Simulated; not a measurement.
# Alpha-Al2Se3 ferroelectric layer bilayer (AA) in a perpendicular field

What dipole does a perpendicular field induce in the alpha-Al2Se3 ferroelectric layer bilayer (AA), and does the gap follow? A positive field points along +c.

Calculated with an electronic-structure code; plane-wave DFT, PBE-D4, built-in PAW, in the first sound run; inputs show where later runs differ.

### 1. The structure

The cell holds 10 atoms: 6 Se and 4 Al. Its edges and angles: a = 3.790 Å, b = 3.790 Å, c = 63.624 Å, α = 90.0°, β = 90.0°, γ = 120.0°. Regions: layer 1: alpha-Al2Se3 ferroelectric layer, 5 atoms (3 Se and 2 Al); layer 2: alpha-Al2Se3 ferroelectric layer, 5 atoms (3 Se and 2 Al). Vacuum lies along c.

### 2. Relaxing the slab

The starting cell is a guess, so the in-plane lattice and the atoms are relaxed first, with the slab cut off from its images along the normal.

Input file input.yaml:

```yaml
crystal:
  lattice:
    - [3.79, 0.0, 0.0]
    - [-1.895, 3.2822362803, 0.0]
    - [0.0, 0.0, 63.6242369205]
  atoms:
    - { symbol: Se, position: [0.0, 0.0, 0.3717136919] }
    - { symbol: Al, position: [0.3333333333, 0.6666666667, 0.3916744323] }
    - { symbol: Se, position: [0.3333333333, 0.6666666667, 0.4295530791] }
    - { symbol: Al, position: [0.6666666667, 0.3333333333, 0.4559916136] }
    - { symbol: Se, position: [0.0, 0.0, 0.4756382147] }
    - { symbol: Se, position: [0.0, 0.0, 0.5243617853] }
    - { symbol: Al, position: [0.3333333333, 0.6666666667, 0.5443225257] }
    - { symbol: Se, position: [0.3333333333, 0.6666666667, 0.5822011725] }
    - { symbol: Al, position: [0.6666666667, 0.3333333333, 0.608639707] }
    - { symbol: Se, position: [0.0, 0.0, 0.6282863081] }
  periodic: [true, true, false]
kpoints:
  mp_grid: { grid: [12, 12, 1] }
hamiltonian:
  xc: pbe
  dispersion: d4
scf:
  occupations: { method: fermi_dirac, width: 0.05 }
  convergence: { dr2_threshold: 1.0e-09 }
relax:
  f_tol: 0.004
  max_steps: 90
  cell: {}
output:
  write_potential: true
  write_density: true
  volumetric_format: npy
```

Launch:

```bash
> dft run input.yaml --threads 4 --pin off --max-ram 12288MiB --backend cpu --events-out ev --progress --plain --runs-dir out
```

Numbers of over 12 decimals in the logs are rounded to 6 here.

What it wrote:

```text
Warning: relax.cell: scf.convergence.dr2_threshold = 1e-9 eV is looser than the 1.4430733896e-10 eV advised for a relaxation that steers and ends on the stress (1e-10 eV for each atom of the cell: 10, times the square of relax.cell.stress_2d_tol = 0.05 N/m over 26.3 Å (the atoms' height at the walk's start and 5 Å past either face), 1.899e-2 GPa, over a crystal's default 0.05). What an SCF threshold leaves in a stress goes as its square root, and in the free energy as the threshold itself, and one threshold admits the most on a small cell: [figures from the program's tests cut] Set scf.convergence.dr2_threshold to 1.4430733896e-10 eV or tighter. [rest of the remark cut]
Engine: dft, x86_64-unknown-linux-gnu
Pseudopotentials: kind: paw
Pseudopotential: Se, paw, valence charge 16, recommended cutoff 420 eV (normal), Se.paw
Pseudopotential: Al, paw, valence charge 3, recommended cutoff 420 eV (normal), Al.paw
Functional definition: PBE
  parameter kappa = 0.804
  parameter beta = 0.066725
  exchange = pbe_x(kappa = kappa, mu = beta*pi^2/3)
  correlation = pbe_c(beta = beta)
Crystal: 10 atoms, lattice volume = 791.465 Å³
Basis set: ecut = 420 eV, 15513 PW (Γ), exchange–correlation on 54×54×864 points (8 copies of the dense FFT grid, shifted against one another)
Bands: 65, of which v1, the nominal top of the filled ones, is band 54 counted from 1 (53 counted from 0)
Symmetry: 6 space group operations
Space group: P3m1 (ITA 156), of the structure as read, at distance tolerance 9.3e-5 Å
k-points: 19 of 144 (time reversal used)
Non-local potential: Se, projectors of the file, l = 0: 2, l = 1: 2, l = 2: 3, l = 3: 1
Non-local potential: Al, projectors of the file, l = 0: 2, l = 1: 2, l = 2: 1
PAW form: soft (Blöchl's): semilocal exchange-correlation on the pseudo side does not see the compensation charge
PAW one-centre angular grid: Se, 590 points (default); XC on 64 Gauss nodes
PAW one-centre angular grid: Al, 110 points (default); XC on 64 Gauss nodes
Initial density: superposition of atomic densities (neutral atoms: chi_scale 0, normalization atom), corrected by the library's trained network
Initial wavefunctions: pseudopotential atomic-orbital guess
Functional: x = pbe(κ = 0.804, μ = 0.219515), c = pbe(β = 0.066725)
SCF iter   1: F=—  HF=-34975.257883 eV  |F-HF|=—  |Δ(HF+E_count)|=         —  Δρ=1.56e-3  dr2=1.25e0  ethr=1.77e-3  ⟨swp⟩=14.5  Hψ=6857  notcnv=0  defer=20
preconditioner: auto → Resta (q_TF=auto, 1.958 Å⁻¹)  ε∞=2.0  [insulator: Δε(μ)=1.383 eV  Ē_g=9.176 eV  σ=0.050 eV  W_gap=1.00  n_scr=92 (ndim 8)  ℏωp=9.1 eV  f_vac=0.687  D(μ)=0.00/eV (n_scr^D=0)  ε∞_Penn≈2.0  vacuum switching on, ρ_ref=6.1e-3 e/Å³]
SCF iter   2: F=—  HF=-34979.003662 eV  |F-HF|=—  |Δ(HF+E_count)|=    3.75e0  Δρ=2.93e-2  dr2=1.08e3  ethr=1.15e-3  ⟨swp⟩=5.4  Hψ=2206  notcnv=0  defer=92  recentre
preconditioner: auto → LDOS  [metal: Δε(μ)=0.026 eV  Ē_g=8.143 eV  σ=0.050 eV  W_gap=0.13  n_scr=92 (ndim 8)  ℏωp=9.0 eV  f_vac=0.687  D(μ)=5.42/eV (n_scr^D=22)  β→1.0]
SCF iter   3: F=—  HF=-34975.239406 eV  |F-HF|=—  |Δ(HF+E_count)|=    3.76e0  Δρ=1.20e-3  dr2=1.06e0  ethr=1.15e-3  ⟨swp⟩=4.3  Hψ=2189  notcnv=0  defer=41
SCF iter   4: F=—  HF=-34975.212653 eV  |F-HF|=—  |Δ(HF+E_count)|=   2.68e-2  Δρ=7.92e-4  dr2=7.44e-1  ethr=9.79e-4  ⟨swp⟩=2.2  Hψ=1737  notcnv=0  defer=48
SCF iter   5: F=—  HF=-34975.199746 eV  |F-HF|=—  |Δ(HF+E_count)|=   1.29e-2  Δρ=6.93e-4  dr2=6.17e-1  ethr=6.89e-4  ⟨swp⟩=1.9  Hψ=1417  notcnv=0  defer=52
SCF iter   6: F=—  HF=-34975.191344 eV  |F-HF|=—  |Δ(HF+E_count)|=   8.40e-3  Δρ=6.99e-4  dr2=5.51e-1  ethr=5.72e-4  ⟨swp⟩=1.8  Hψ=1311  notcnv=0  defer=62
SCF iter   7: F=—  HF=-34975.185011 eV  |F-HF|=—  |Δ(HF+E_count)|=   6.33e-3  Δρ=6.18e-4  dr2=4.91e-1  ethr=5.10e-4  ⟨swp⟩=1.7  Hψ=1458  notcnv=0  defer=74
SCF iter   8: F=—  HF=-34975.171483 eV  |F-HF|=—  |Δ(HF+E_count)|=   1.35e-2  Δρ=5.55e-4  dr2=3.82e-1  ethr=4.55e-4  ⟨swp⟩=1.9  Hψ=1352  notcnv=0  defer=74
SCF iter   9: F=—  HF=-34975.163189 eV  |F-HF|=—  |Δ(HF+E_count)|=   8.29e-3  Δρ=5.07e-4  dr2=3.20e-1  ethr=3.53e-4  ⟨swp⟩=1.8  Hψ=1338  notcnv=0  defer=77
SCF iter  10: F=—  HF=-34975.146458 eV  |F-HF|=—  |Δ(HF+E_count)|=   1.67e-2  Δρ=5.28e-4  dr2=1.58e-1  ethr=2.96e-4  ⟨swp⟩=2.4  Hψ=1570  notcnv=0  defer=79
SCF iter  11: F=—  HF=-34975.125589 eV  |F-HF|=—  |Δ(HF+E_count)|=   2.09e-2  Δρ=5.11e-4  dr2=6.95e-3  ethr=1.46e-4  ⟨swp⟩=3.8  Hψ=1858  notcnv=0  defer=76
SCF iter  12: F=—  HF=-34975.123810 eV  |F-HF|=—  |Δ(HF+E_count)|=   1.78e-3  Δρ=2.79e-4  dr2=4.67e-3  ethr=6.43e-6  ⟨swp⟩=3.3  Hψ=2226  notcnv=0  defer=78
SCF iter  13: F=—  HF=-34975.123128 eV  |F-HF|=—  |Δ(HF+E_count)|=   6.82e-4  Δρ=1.19e-4  dr2=6.26e-4  ethr=4.32e-6  ⟨swp⟩=2.6  Hψ=1590  notcnv=0  defer=78
SCF iter  14: F=—  HF=-34975.123029 eV  |F-HF|=—  |Δ(HF+E_count)|=   9.95e-5  Δρ=3.74e-5  dr2=2.52e-5  ethr=5.79e-7  ⟨swp⟩=2.9  Hψ=1850  notcnv=0  defer=78
SCF iter  15: F=—  HF=-34975.123119 eV  |F-HF|=—  |Δ(HF+E_count)|=   9.07e-5  Δρ=1.73e-5  dr2=9.72e-6  ethr=2.33e-8  ⟨swp⟩=3.0  Hψ=1945  notcnv=0  defer=78
SCF iter  16: F=—  HF=-34975.123124 eV  |F-HF|=—  |Δ(HF+E_count)|=   4.34e-6  Δρ=5.96e-6  dr2=1.00e-6  ethr=9.00e-9  ⟨swp⟩=3.0  Hψ=1717  notcnv=0  defer=78
SCF iter  17: F=—  HF=-34975.123241 eV  |F-HF|=—  |Δ(HF+E_count)|=   1.17e-4  Δρ=2.44e-6  dr2=7.93e-8  ethr=9.28e-10  ⟨swp⟩=3.0  Hψ=1786  notcnv=0  defer=78
SCF iter  18: F=—  HF=-34975.123241 eV  |F-HF|=—  |Δ(HF+E_count)|=   6.52e-8  Δρ=1.08e-6  dr2=2.18e-8  ethr=7.34e-11  ⟨swp⟩=3.0  Hψ=1717  notcnv=0  defer=78
SCF iter  19: F=—  HF=-34975.123241 eV  |F-HF|=—  |Δ(HF+E_count)|=   1.49e-8  Δρ=3.43e-7  dr2=1.51e-9  ethr=2.02e-11  ⟨swp⟩=3.1  Hψ=1809  notcnv=0  defer=77
SCF iter  20: F=-34975.123241 eV  HF=-34975.123241 eV  |F-HF|=4.66e-10  |Δ(HF+E_count)|=   2.09e-9  Δρ=9.86e-8  dr2=2.38e-10  ethr=1.00e-12  ⟨swp⟩=10.2  Hψ=7182  notcnv=0
SCF 1 converged in 20 iterations: F = -34975.123241 eV  dr2 = 2.38e-10
  greatest PAW one-centre occupation: 1.000 electrons in one spin orbital (limit 2), on the Se atom at site 4 (counted from 0), in its partial waves of l = 2
relax step   1: F+E_penalty+E_count = -34975.12324082 eV  Δ(F+E_penalty+E_count) = +0.000e0 eV  max|allowed force component| = 1.719e0 eV/Å  Δτ_max = 0.0000 Å  P = -7.019 N/m  Ω = 791.465 Å³  fix = [c, alpha, beta]  reactions: c +0.000 N/m  (20 SCF iters, accepted)
Crystal: 10 atoms, lattice volume = 783.371 Å³
Basis set: ecut = 420 eV, 15321 PW (Γ), exchange–correlation on 54×54×864 points (8 copies of the dense FFT grid, shifted against one another)
Initial density: handed on by an earlier stage of this run
[...]
relax step   6: F+E_penalty+E_count = -34975.73951020 eV  Δ(F+E_penalty+E_count) = -1.249e-4 eV  max|allowed force component| = 1.055e-2 eV/Å  Δτ_max = 0.0106 Å  P = -0.013 N/m  Ω = 769.090 Å³  energy of the carried Pulay correction = +8.513e-4 eV  fix = [c, alpha, beta]  reactions: c -0.000 N/m  (9 SCF iters, accepted)
[...]
relax step   7: F+E_penalty+E_count = -34975.73952693 eV  Δ(F+E_penalty+E_count) = -1.673e-5 eV  max|allowed force component| = 4.437e-3 eV/Å  Δτ_max = 0.0037 Å  P = +0.001 N/m  Ω = 769.158 Å³  energy of the carried Pulay correction = +8.487e-4 eV  fix = [c, alpha, beta]  reactions: c +0.000 N/m  (8 SCF iters, accepted)
[...]
relax step   8: F+E_penalty+E_count = -34975.73952949 eV  Δ(F+E_penalty+E_count) = -2.560e-6 eV  max|allowed force component| = 7.025e-4 eV/Å  Δτ_max = 0.0004 Å  P = -0.000 N/m  Ω = 769.133 Å³  energy of the carried Pulay correction = +8.497e-4 eV  fix = [c, alpha, beta]  reactions: c -0.000 N/m  (6 SCF iters, accepted)
Basis set: ecut = 420 eV, 15093 PW (Γ), exchange–correlation on 50×50×864 points (8 copies of the dense FFT grid, shifted against one another)
Initial wavefunctions: pseudopotential atomic-orbital guess (no wavefunctions were taken with the density)
iter 1 solved again at ethr=5.43e-7 eV; its pass at ethr=3.10e-3 eV (dr2=5.87e-4 eV) is discarded
SCF iter   1: F=—  HF=-34975.738527 eV  |F-HF|=—  |Δ(HF+E_count)|=         —  Δρ=8.54e-6  dr2=1.40e-7  ethr=5.43e-7  ⟨swp⟩=5.8  Hψ=11282  notcnv=0
eigensolver tolerance schedule: the retry pair's looser diagonalisation over-reported the residual by 4199.96 of it (diagonalisation noise at 2.79 of the residual, at the tolerance the schedule requests for it); recorded, not acted on — ethr = c·dr2/N_el stays at c = 1.0e-1
SCF iter   2: F=—  HF=-34975.738755 eV  |F-HF|=—  |Δ(HF+E_count)|=   2.27e-4  Δρ=4.49e-6  dr2=8.60e-7  ethr=1.29e-10  ⟨swp⟩=5.2  Hψ=4153  notcnv=0
SCF iter   3: F=—  HF=-34975.738755 eV  |F-HF|=—  |Δ(HF+E_count)|=   1.16e-7  Δρ=3.21e-6  dr2=7.43e-7  ethr=1.29e-10  ⟨swp⟩=3.9  Hψ=2619  notcnv=0
SCF iter   4: F=—  HF=-34975.738754 eV  |F-HF|=—  |Δ(HF+E_count)|=   9.98e-8  Δρ=1.08e-6  dr2=4.01e-8  ethr=1.29e-10  ⟨swp⟩=3.0  Hψ=1908  notcnv=0
SCF iter   5: F=—  HF=-34975.738754 eV  |F-HF|=—  |Δ(HF+E_count)|=   5.73e-9  Δρ=3.87e-7  dr2=1.44e-8  ethr=3.72e-11  ⟨swp⟩=2.9  Hψ=1916  notcnv=0
SCF iter   6: F=—  HF=-34975.738754 eV  |F-HF|=—  |Δ(HF+E_count)|=  5.75e-10  Δρ=2.03e-7  dr2=1.45e-9  ethr=1.33e-11  ⟨swp⟩=2.9  Hψ=1750  notcnv=0
SCF iter   7: F=-34975.738754 eV  HF=-34975.738754 eV  |F-HF|=7.06e-10  |Δ(HF+E_count)|=  2.04e-10  Δρ=6.82e-8  dr2=7.09e-11  ethr=1.00e-12  ⟨swp⟩=15.2  Hψ=8451  notcnv=0
SCF 9 converged in 7 iterations: F = -34975.738754 eV  dr2 = 7.09e-11
relax step   9: F+E_penalty+E_count = -34975.73875444 eV  Δ(F+E_penalty+E_count) = +7.751e-4 eV  max|allowed force component| = 6.902e-4 eV/Å  Δτ_max = 0.0000 Å  P = -0.008 N/m  Ω = 769.133 Å³  fix = [c, alpha, beta]  reactions: c -0.000 N/m  stress off target by 7.81e-3 N/m on what of the cell is left free  SCF on the basis re-selected at this cell (its energy is not comparable with the rows above)  (7 SCF iters)
basis re-selected at this cell: Δ(F+E_penalty+E_count) = +7.751e-4 eV, ΔP = -0.008 N/m vs the last step (what re-selecting the basis moved, of the pressure what is left beyond the Pulay correction that the steps carried, after the strain that the cell walked since its last selection, with what the two solves' SCF thresholds leave and, on support functions, any second-order correction that the steps lacked; it is no measure of the basis error at this ecutwfc). The dense FFT grid was sized anew with the basis: this SCF ran on 25×25×432 points, the steps before it on 27×27×432, so part of this shift can come from that change (see relax.cell in the input reference). [rest of the remark cut]
WARN: The output density's exchange-correlation potential varies sharply where the density is thin. Do not read a vacuum level from v_tot or v_xc, or from such a field of the output density. On a cell that repeats whose density bears no net charge and no dipole along the vacuum's axis use v_es (v_loc + v_h of the components); under efield.dipole_correction with no amplitude use v_es + v_field, which holds any externa [...]
SCF converged after 7 iterations
Free energy (F): -34975.738754 eV
Harris-Foulkes:  -34975.738754 eV  (|F-HF|=7.06e-10)
Internal energy: -34975.734674 eV  (E = F + TS)
E sigma→0 (E₀):  -34975.736714 eV
Entropy (-TS):   -0.004081 eV (-0.408 meV/atom)
Fermi energy:    -4.683294 eV
--- Per-component energies (eV) ---
  E_band       = -3675.276314
  E_kinetic    = 810.077495
  E_local      = -837589.667303  (includes V_loc(G=0)·N_el)
  E_nonlocal   = -3537.680879
  E_hartree    = 418023.806132
  E_xc         = -787.645378
  E_vxc        = -709.516839  (∫ρ·V_xc dr)
  E_paw        = -13334.378114  (= ΣΔE_a)
  E_vpaw       = 1303.898691  (= ΣTr[D̂ρ^β])
  E_aug_tail   = -0.003550  (compensation charges beyond the density's cutoff)
  E_ewald      = 401442.864001
  E_disp       = -3.107076  (pairwise vdW)
  E_smearing   = -0.004081  (= −TS)
  E_closure    = -0.000000  (closes the sum)
  Σ components = -34975.738754   (vs F -34975.738754, Δ=0.00e0)
--- Forces (eV/Å), atoms counted from 1 ---
  atom   1  Se     0.00000000     0.00000000     0.00011366
  atom   2  Al    -0.00000000    -0.00000000    -0.00039131
  atom   3  Se     0.00000000     0.00000000     0.00043141
  atom   4  Al     0.00000000     0.00000000    -0.00040192
  atom   5  Se    -0.00000000    -0.00000000     0.00020027
  atom   6  Se     0.00000000     0.00000000    -0.00011084
  atom   7  Al    -0.00000000    -0.00000000     0.00045395
  atom   8  Se     0.00000000     0.00000000    -0.00068942
  atom   9  Al     0.00000000     0.00000000     0.00069047
  atom  10  Se    -0.00000000    -0.00000000    -0.00028890
  max |Σ_I F_I| component: 7.38e-6 eV/Å
--- 2D stress c σ (N/m, compression-positive) ---
       -0.007815       0.000000       0.000000
        0.000000      -0.007815       0.000000
        0.000000       0.000000      -0.000000
  P = ½ c Tr σ = -0.0078 N/m
--- Band table (eV; the first three rows and the last of 19) ---
  k-point 0: bands = [... 50 lower, -5.2989, -5.2989, -4.8526, -4.8526, -4.3655, -3.1684, -2.7792, -2.2198, ... 7 higher]
  k-point 1: bands = [... 50 lower, -5.6712, -5.4952, -5.1998, -4.8087, -3.9507, -2.7857, -2.3995, -2.2326, ... 7 higher]
  k-point 2: bands = [... 50 lower, -6.0259, -5.8675, -5.6511, -4.8344, -3.5007, -2.7779, -2.3006, -1.9992, ... 7 higher]
  k-point 18: bands = [... 50 lower, -7.5699, -6.8235, -6.6323, -5.2522, -4.1414, -3.0381, -2.7031, -1.6179, ... 7 higher]
  the weakly bound empty levels are not read free of the cell's end (no_gap_told)
--- Relaxed structure (8 steps of the walk, 8 accepted, 1 SCFs on fresh bases) ---
  F+E_penalty+E_count = -34975.73875444 eV   max|allowed force component| = 6.902e-4 eV/Å   (the final SCF, on the basis selected at the relaxed cell)
  cell:  # Å, volume = 769.1329 Å³
    - [3.736148, -3.985847924891719e-18, 0]
    - [-1.868074, 3.235599, 0]
    - [0, 0, 63.6242369205]
  atoms:
    - { symbol: Se, position: [-1.4802973661453345e-17, -3.330669073907782e-17, 0.372300] }
    - { symbol: Al, position: [0.333333, 0.666667, 0.390221] }
    - { symbol: Se, position: [0.333333, 0.666667, 0.426571] }
    - { symbol: Al, position: [0.666667, 0.333333, 0.451151] }
    - { symbol: Se, position: [-1.4802973661453345e-17, -3.330669073907782e-17, 0.470569] }
    - { symbol: Se, position: [-1.4802973661453345e-17, -3.330669073907782e-17, 0.530436] }
    - { symbol: Al, position: [0.333333, 0.666667, 0.548350] }
    - { symbol: Se, position: [0.333333, 0.666667, 0.584714] }
    - { symbol: Al, position: [0.666667, 0.333333, 0.609316] }
    - { symbol: Se, position: [-1.4802973661453345e-17, -3.330669073907782e-17, 0.628756] }
```

Wall time 3 min (4 threads of Intel Xeon Platinum 8375C at 2.90GHz (Ice Lake), shared host); peak memory 1.9 GiB; 12 min of CPU time.

Step by step:

| step | energy less that of the first step (eV) | largest force component (eV/Å) | volume (Å³) |
| --- | --- | --- | --- |
| 1 | 0.0000 | 1.7195 | 791.46 |
| 2 | -0.5102 | 0.4426 | 783.37 |
| 3 | -0.5842 | 0.4923 | 776.58 |
| 4 | -0.5999 | 0.4302 | 761.03 |
| 5 | -0.6161 | 0.0186 | 768.35 |
| 6 | -0.6163 | 0.0106 | 769.09 |
| 7 | -0.6163 | 0.0044 | 769.16 |
| 8 | -0.6163 | 0.0007 | 769.13 |
| 9* | -0.6155 | 0.0007 | 769.13 |

Relaxation steps marked * repeat the geometry before them on a plane-wave basis chosen anew for their cell, so energy and pressure can jump there.

Forces are held to the 6 operations that the run works with; a distortion that breaks them can't arise in this run.

| cell as run | before | after | change |
| --- | --- | --- | --- |
| a (Å) | 3.790 | 3.736 | -1.4 % |
| b (Å) | 3.790 | 3.736 | -1.4 % |

The atoms that moved most (Å, along periodic axes as changes of fractional coordinates times the final cell, across vacuum about the mean position):

| atom | dx | dy | dz | length |
| --- | --- | --- | --- | --- |
| Se6 | 0.000 | 0.000 | 0.386 | 0.386 |
| Se5 | 0.000 | 0.000 | -0.323 | 0.323 |
| Al4 | 0.000 | 0.000 | -0.308 | 0.308 |
| Al7 | 0.000 | 0.000 | 0.256 | 0.256 |
| Se3 | 0.000 | 0.000 | -0.190 | 0.190 |
| Se8 | 0.000 | 0.000 | 0.160 | 0.160 |
| Al2 | 0.000 | 0.000 | -0.092 | 0.092 |
| Al9 | 0.000 | 0.000 | 0.043 | 0.043 |

Final coordinates:

```cif
data_structure
_symmetry_space_group_name_H-M 'P 1'
_symmetry_Int_Tables_number 1
_cell_length_a 3.7361
_cell_length_b 3.7361
_cell_length_c 63.6242
_cell_angle_alpha 90.000
_cell_angle_beta 90.000
_cell_angle_gamma 120.000
_cell_volume 769.13
loop_
_atom_site_label
_atom_site_type_symbol
_atom_site_fract_x
_atom_site_fract_y
_atom_site_fract_z
_atom_site_occupancy
Se1 Se 0.00000 0.00000 0.37230 1
Al2 Al 0.33333 0.66667 0.39022 1
Se3 Se 0.33333 0.66667 0.42657 1
Al4 Al 0.66667 0.33333 0.45115 1
Se5 Se 0.00000 0.00000 0.47057 1
Se6 Se 0.00000 0.00000 0.53044 1
Al7 Al 0.33333 0.66667 0.54835 1
Se8 Se 0.33333 0.66667 0.58471 1
Al9 Al 0.66667 0.33333 0.60932 1
Se10 Se 0.00000 0.00000 0.62876 1
```

Numbers from this step:

```
energy at zero smearing : -34975.7367 eV
```

The lattice constant a goes from 3.790 to 3.736 Å.

[end of part 1 of 4]

[Logs are printed without paths, hosts, clocks, repeated set-up lines and the standing remarks that a program may print on its own settings, such as how far it seeks lower states.]

[Hosts, paths, dates, database ids (printed as entryN), source tags and the programs' standing remarks are cut or masked in the printed files.]

[Maps of the electrostatic potential energy from the program leave out the sawtooth potential of an applied field or a dipole correction, so their vacuum need not be flat; planar profiles and work functions include it.]
